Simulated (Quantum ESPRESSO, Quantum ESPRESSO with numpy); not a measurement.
# Band extrema and thermoelectric coefficients of Na3TeCl (invented, antiperovskite type), part 2 of 2

Aim: where do the bands of Na3TeCl (invented, antiperovskite type) have their extrema, how heavy are electrons and holes, and what Seebeck coefficient follows?

Quantum ESPRESSO 7.5; DFT PBEsol, scalar-relativistic, plane waves, GBRV ultrasoft pseudopotentials.

So far. Step 6 (Bands along a path): The path shows a direct gap of 2.54 eV (valence top at Γ, conduction bottom at Γ). Step 7 (Effective masses): The refined gap is 2.544 eV, within a few meV of the value on the ground-state mesh. The valence top is threefold here, which spin–orbit coupling would split.

## Step 8: Transport from the interpolated bands

Boltzmann transport with one relaxation time: doping only moves the chemical potential, and τ drops out of the Seebeck and Hall coefficients.

This step: DFT PBEsol, scalar-relativistic, plane waves, GBRV ultrasoft pseudopotentials (Quantum ESPRESSO with numpy post-processing).

Numbers from this step:

- hole density-of-states mass at 300 K: 7.2 m_e, all valleys
- electron density-of-states mass at 300 K: 0.348 m_e, all valleys; rough where light
- gap used: 2.544 eV

Rigid bands, constant relaxation time; rows that the mesh does not resolve are left out; x, y and z agree. Transport, by row, the first 40 of 48 rows:

```
T (K)  doping (cm^-3, + holes)  mu - E_VBM (eV)  S x (uV/K)  sigma/tau x (1/(Ω m s))  kappa_e/tau x (W/(m K s))  S² sigma/tau x (W/(m K² s))  R_H, B along z (cm³/C)  Lorenz number (1e-8 V²/K²)  conductivity mass (m_e)  minority/majority carriers  mean S with tau ~ 1/DOS (uV/K)
  300                 -1.00e21            3.339       -12.8                  4.83e19                    3.52e14                       7.97e9                -0.00623                        2.43                    0.583                    4.00e-57                            -2.3
  300                 -3.00e20            2.948       -26.1                  1.84e19                    1.33e14                      1.26e10                 -0.0208                         2.4                    0.458                    4.80e-50                           -12.3
  300                 -1.00e20             2.75       -51.6                  6.88e18                    4.80e13                      1.84e10                 -0.0624                        2.33                    0.409                    3.10e-46                           -29.3
  300                 -3.00e19            2.636      -102.5                  2.22e18                    1.43e13                      2.33e10                  -0.208                        2.14                    0.381                    8.50e-44                           -67.4
  300                 -1.00e19            2.578      -173.3                  7.65e17                    4.53e12                      2.30e10                  -0.624                        1.98                    0.369                    2.40e-42                          -131.2
  300                 -3.00e18            2.535        -267                  2.32e17                    1.32e12                      1.65e10                   -2.08                        1.89                    0.364                    4.10e-41                          -219.6
  300                 -1.00e18            2.503      -358.4                  7.77e16                    4.35e11                       9.98e9                   -6.26                        1.87                    0.363                    4.20e-40                          -309.1
  300                 -1.00e17            2.442      -555.4                  7.78e15                    4.33e10                       2.40e9                   -62.6                        1.86                    0.362                    4.50e-38                          -505.1
  300                  1.00e17           0.2194       964.6                  6.99e14                     4.46e9                       6.50e8                    91.9                        2.13                     4.03                    4.50e-38                           877.6
  300                  1.00e18           0.1598       766.3                  6.99e15                    4.46e10                       4.10e9                    9.19                        2.13                     4.03                    4.50e-40                           679.2
  300                  3.00e18           0.1314       671.7                  2.10e16                    1.34e11                       9.45e9                    3.06                        2.13                     4.03                    5.00e-41                           584.6
  300                  1.00e19           0.1002       568.1                  6.98e16                    4.46e11                      2.25e10                   0.918                        2.13                     4.04                    4.50e-42                             481
  300                  3.00e19           0.0715       474.1                  2.09e17                    1.33e12                      4.70e10                   0.305                        2.13                     4.04                    5.00e-43                             387
  300                  1.00e20           0.0393       372.6                  6.93e17                    4.43e12                      9.63e10                  0.0906                        2.13                     4.06                    4.30e-44                           285.4
  300                  3.00e20            0.008       284.1                  2.05e18                    1.31e13                      1.66e11                  0.0293                        2.13                     4.12                    4.30e-45                           196.9
  300                  1.00e21          -0.0319       198.3                  6.57e18                    4.10e13                      2.58e11                 0.00784                        2.08                     4.29                    2.70e-46                           112.9
  600                 -1.00e21            3.334       -25.5                  4.80e19                    6.89e14                      3.11e10                -0.00625                        2.39                    0.587                    1.90e-28                            -4.4
  600                 -3.00e20            2.942       -52.3                  1.82e19                    2.53e14                      4.98e10                 -0.0209                        2.31                    0.464                    1.20e-24                           -25.4
  600                 -1.00e20            2.739       -97.9                  6.75e18                    8.70e13                      6.47e10                 -0.0626                        2.15                    0.417                    1.90e-22                           -60.3
  600                 -3.00e19            2.611      -173.3                  2.14e18                    2.54e13                      6.43e10                  -0.209                        1.98                    0.395                    7.30e-21                          -126.4
  600                 -1.00e19            2.533      -257.6                  7.29e17                    8.29e12                      4.84e10                  -0.626                         1.9                    0.387                    9.90e-20                          -206.9
  600                 -3.00e18            2.463      -357.4                  2.20e17                    2.46e12                      2.82e10                   -2.09                        1.86                    0.383                    1.30e-18                            -305
  600                 -1.00e18            2.404      -450.9                  7.37e16                    8.18e11                      1.50e10                   -6.26                        1.85                    0.382                    1.20e-17                            -398
  600                 -1.00e17            2.284      -648.8                  7.38e15                    8.17e10                       3.10e9                   -62.6                        1.85                    0.382                    1.20e-15                          -595.6
  600                  1.00e17           0.5085        1061                  5.68e14                     4.47e9                       6.39e8                    60.6                        1.31                     4.97                    1.20e-15                            1006
  600                  1.00e18           0.3895       862.8                  5.68e15                    4.47e10                       4.22e9                    6.06                        1.31                     4.97                    1.20e-17                           807.6
  600                  3.00e18           0.3327       768.2                  1.70e16                    1.34e11                      1.00e10                    2.02                        1.31                     4.97                    1.40e-18                             713
  600                  1.00e19           0.2704       664.5                  5.67e16                    4.47e11                      2.50e10                   0.605                        1.31                     4.97                    1.20e-19                           609.3
  600                  3.00e19           0.2134       569.9                  1.70e17                    1.34e12                      5.52e10                   0.201                        1.31                     4.97                    1.40e-20                             515
  600                  1.00e20           0.1507       466.4                  5.66e17                    4.44e12                      1.23e11                  0.0599                        1.31                     4.98                    1.20e-21                           412.3
  600                  3.00e20           0.0924       372.6                  1.69e18                    1.32e13                      2.34e11                  0.0195                         1.3                     5.01                    1.30e-22                           320.6
  600                  1.00e21           0.0254       271.4                  5.51e18                    4.26e13                      4.06e11                  0.0054                        1.29                     5.12                    1.10e-23                             227
  900                 -1.00e21            3.326         -38                  4.74e19                    9.95e14                      6.84e10                -0.00628                        2.33                    0.594                    8.90e-19                              -7
  900                 -3.00e20             2.93       -76.9                  1.79e19                    3.54e14                      1.06e11                 -0.0209                         2.2                    0.472                    4.90e-16                           -39.7
  900                 -1.00e20            2.718      -136.1                  6.57e18                    1.20e14                      1.22e11                 -0.0628                        2.03                    0.429                    2.20e-14                           -89.9
  900                 -3.00e19            2.571      -222.1                  2.06e18                    3.54e13                      1.02e11                  -0.209                        1.91                     0.41                    5.00e-13                          -169.8
  900                 -1.00e19            2.469      -310.8                  6.98e17                    1.17e13                      6.74e10                  -0.628                        1.86                    0.404                    5.60e-12                          -256.3
  900                 -3.00e18             2.37      -412.3                  2.11e17                    3.49e12                      3.58e10                   -2.09                        1.84                    0.401                    6.70e-11                          -356.9
  900                 -1.00e18            2.283      -506.4                  7.03e16                    1.16e12                      1.80e10                   -6.28                        1.84                    0.401                    6.10e-10                          -450.7
  900                 -1.00e17            2.103      -704.5                  7.04e15                    1.16e11                       3.49e9                   -62.8                        1.83                      0.4                     6.20e-8                          -648.7
```

Mean of the diagonal. Seebeck coefficient against p-type doping:

```
p-type doping (cm^-3)  300 K (μV/K)  600 K (μV/K)  900 K (μV/K)
               1.0e17           965          1061          1093
               1.0e18           766           863           895
               3.0e18           672           768           800
               1.0e19           568           664           696
               3.0e19           474           570           602
               1.0e20           373           466           498
               3.0e20           284           373           403
               1.0e21           198           271           300
```

The density of states has structure finer than the step of the table below, so its rows give means over 0.2 eV, whole bins alone (the curve runs from -1.5 to 4.04 eV). Peaks (eV: height): -0.94: 13.6, -0.56: 16.0, -0.48: 16.2, -0.14: 30.1.

Density of states against energy, zero at the valence-band maximum; means over each step:

```csv
energy (eV),density of states (states/eV/cell)
-1.4,0
-1.2,0.326
-1.0,9.63
-0.8,7.94
-0.6,10.8
-0.4,10.3
-0.2,17.9
0.0,3.21
0.2,0
0.4,0
0.6,0
0.8,0
1.0,0
1.2,0
1.4,0
1.6,0
1.8,0
2.0,0
2.2,0
2.4,0
2.6,0.0589
2.8,0.171
3.0,0.262
3.2,0.369
3.4,0.502
3.6,0.670
3.8,0.899
```

Settings: bands on 10×10×10 points, 416 star functions (5 a point), sums on 70×70×70; no shift of the gap.

The thermal density-of-states mass of electrons, 0.35 mₑ, agrees with 0.35 mₑ from the curvature and the valley count.

## Step 9: Outcome

```
gap                                                      : 2.544 eV, direct
valence-band maximum                                     : Γ
conduction-band minimum                                  : Γ
electron masses (mₑ)                                     : 0.348, 0.348, 0.348
hole masses along [100], from the top branch down (mₑ)   : 3.67, 3.67, 0.506
hole masses along [111], from the top branch down (mₑ)   : 3.6, 3.6, 0.509
Seebeck coefficient at 300 K, n-type 1e19 cm⁻³ (x, y, z) : -173, -173, -173 µV/K
Seebeck coefficient at 300 K, p-type 1e19 cm⁻³ (x, y, z) : 568, 568, 568 µV/K
```

Na3TeCl (invented, antiperovskite type) has a direct gap of 2.54 eV at this level, from Γ to Γ, with conductivity masses of 0.35 mₑ (from the curvature) for electrons and 4.0 mₑ (thermal average) for holes. The conduction valley is nearly isotropic. The valence top is 3-fold degenerate, so holes have several branches whose masses depend on direction. Spin–orbit coupling, left out here, would split a branch off, which lowers the hole density of states and the p-type Seebeck coefficient. At 1e20 cm⁻³ and 300 K the power factor over τ is larger for holes, by a factor of 5.2; equal relaxation times are assumed, which favours heavy bands. Between 1e17 and 1e18 cm⁻³ the Seebeck coefficient of holes falls by 198 µV/K, the (k/e) ln 10 = 198 µV/K a decade of a non-degenerate gas. Holes this heavy tend to trap themselves as small polarons, for which band transport fails. Semilocal functionals usually give gaps that are too small, and light masses that are too light along with them. Spin–orbit coupling is left out, which can shift and split bands of the heavier elements. The structure was built on a prototype and is not known to exist; its stability against other structures was not tested. A zone-centre mode is imaginary: this structure is unstable and would distort.

Wall times in the study that this comes from, which may hold more runs than are used here (Quantum ESPRESSO's pw.x, PBEsol, Na3TeCl, 5 atoms, cutoff 45 Ry), all on 4 MPI ranks of Intel Xeon Platinum 8488C (Sapphire Rapids), shared host:

| run | k-mesh | dense mesh | runs | wall time |
| --- | --- | --- | --- | --- |
| SCF | 4×4×4 | – | 2 | 16 to 18 s each |
| cell relaxation | 4×4×4 | – | 1 | 3.3 min |
| states at fixed density | 10×10×10 | 10×10×10 | 1 | 30 s |
| bands at fixed density | – | – | 2 | 27 s to 1.8 min each |

Each time is that of one step. Some steps read the files of earlier runs, which need not all be listed here.

[Launcher and loader lines and one remark on files are left out of these logs.]

[Logs are printed without paths, hosts, clocks, repeated set-up lines and the standing remarks that a program may print on its own settings, such as how far it seeks lower states.]

[Hosts, paths, dates, database ids (printed as entryN), source tags and the programs' standing remarks are cut or masked in the printed files.]
